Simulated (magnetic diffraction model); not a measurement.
**ErIr₂Pb₂ below its ordering temperature**

Space group I4/mmm (no. 139), a = 4.6890 Å, c = 10.6980 Å.

```
site  atom    x    y       z
  4e    Pb  1/2  1/2  0.1252
  4d    Ir  1/2    0     1/4
  2a    Er    0    0       0
```

This is a made-up structure (elements placed in a structure type, unrelaxed), so the numbers test the method and describe no known phase.

Only Er is taken to order (form factors of Er3+); orders and moment sizes are assumed, and not adapted to the symmetry. Radiation: neutrons of λ = 2.41 Å (absorption by Ir left out), 8° to 90°; isotropic B of 0.38 Å² (Pb), 0.42 Å² (Ir) and 0.43 Å² (Er). Simulated constant-wavelength pattern: nuclear and magnetic terms add, the magnetic one as |2.695 fm × Σ f S⊥ exp(2πi Q·r) exp(−B s²)|², summed over all Q at one angle with the factor 1/(sin²θ cos θ). For collinear order S is the moment m, which repeats by lattice and centring translations R with the sign exp(−2πi k·R). Free-ion form factors, Sears's scattering lengths of 1992, no absorption; a label names one of the reflections at its angle. The strongest nuclear line in the range is 100, and lines under 0.2 are left out.

Above the ordering temperature:

```tsv
2θ (°)	index	I
26.04	(0 0 2)	18.4
32.59	(1 0 1)	8.0
42.62	(1 1 0)	2.4
50.24	(1 0 3)	54.1
50.63	(1 1 2)	100.0
53.56	(0 0 4)	2.8
61.86	(2 0 0)	98.5
68.27	(2 0 2)	13.5
70.74	(1 1 4)	73.6
71.69	(2 1 1)	4.2
76.49	(1 0 5)	28.2
83.61	(2 1 3)	51.4
85.04	(0 0 6)	2.5
86.23	(2 0 4)	5.7
```

Below it (cell unchanged):

| 2θ (°) | I |
| --- | --- |
| 26.04 | 37.1 |
| 32.59 | 35.3 |
| 42.62 | 9.1 |
| 50.24 | 69.6 |
| 50.63 | 111.9 |
| 53.56 | 6.9 |
| 61.86 | 101.5 |
| 68.27 | 19.2 |
| 70.74 | 80.9 |
| 71.69 | 13.5 |
| 76.49 | 35.3 |
| 83.61 | 59.7 |
| 85.04 | 4.1 |
| 86.23 | 10.1 |

**Question.** Find the propagation vector, then choose among these models:
A. collinear moments along [101], 5.2 μB on Er
B. collinear moments along [010], 5.2 μB on Er
C. collinear moments along [110], 5.2 μB on Er

No line moves, and magnetic intensity falls on nuclear lines such as the one at 32.59°, so the magnetic cell equals the chemical primitive cell: k = 0.

Magnetic intensity, observed (below minus above) and for each model:

| 2θ (°) | index | observed | A | B | C |
| --- | --- | --- | --- | --- | --- |
| 26.04 | (0 0 2) | 18.7 | 3.0 | 18.7 | 18.7 |
| 32.59 | (1 0 1) | 27.3 | 37.5 | 27.3 | 27.3 |
| 42.62 | (1 1 0) | 6.7 | 12.3 | 6.7 | 6.7 |
| 50.24 | (1 0 3) | 15.4 | 8.3 | 15.4 | 15.4 |
| 53.56 | (0 0 4) | 4.1 | 0.7 | 4.1 | 4.1 |
| 70.74 | (1 1 4) | 7.4 | 4.2 | 7.4 | 7.4 |
| 71.69 | (2 1 1) | 9.3 | 15.9 | 9.3 | 9.3 |
| 76.49 | (1 0 5) | 7.2 | 2.3 | 7.2 | 7.2 |

Models B and C match alike on every line, so these data can't choose among them (such ties are often domains of one structure): a powder sees only the angle between collinear moments and the unique axis of a uniaxial spin configuration, and no direction at all where the configuration is cubic.

The structure used: k = (0 0 0), collinear moments along [110], 5.2 μB on Er.

[Logs are printed without paths, hosts, clocks, repeated set-up lines and the standing remarks that a program may print on its own settings, such as how far it seeks lower states.]
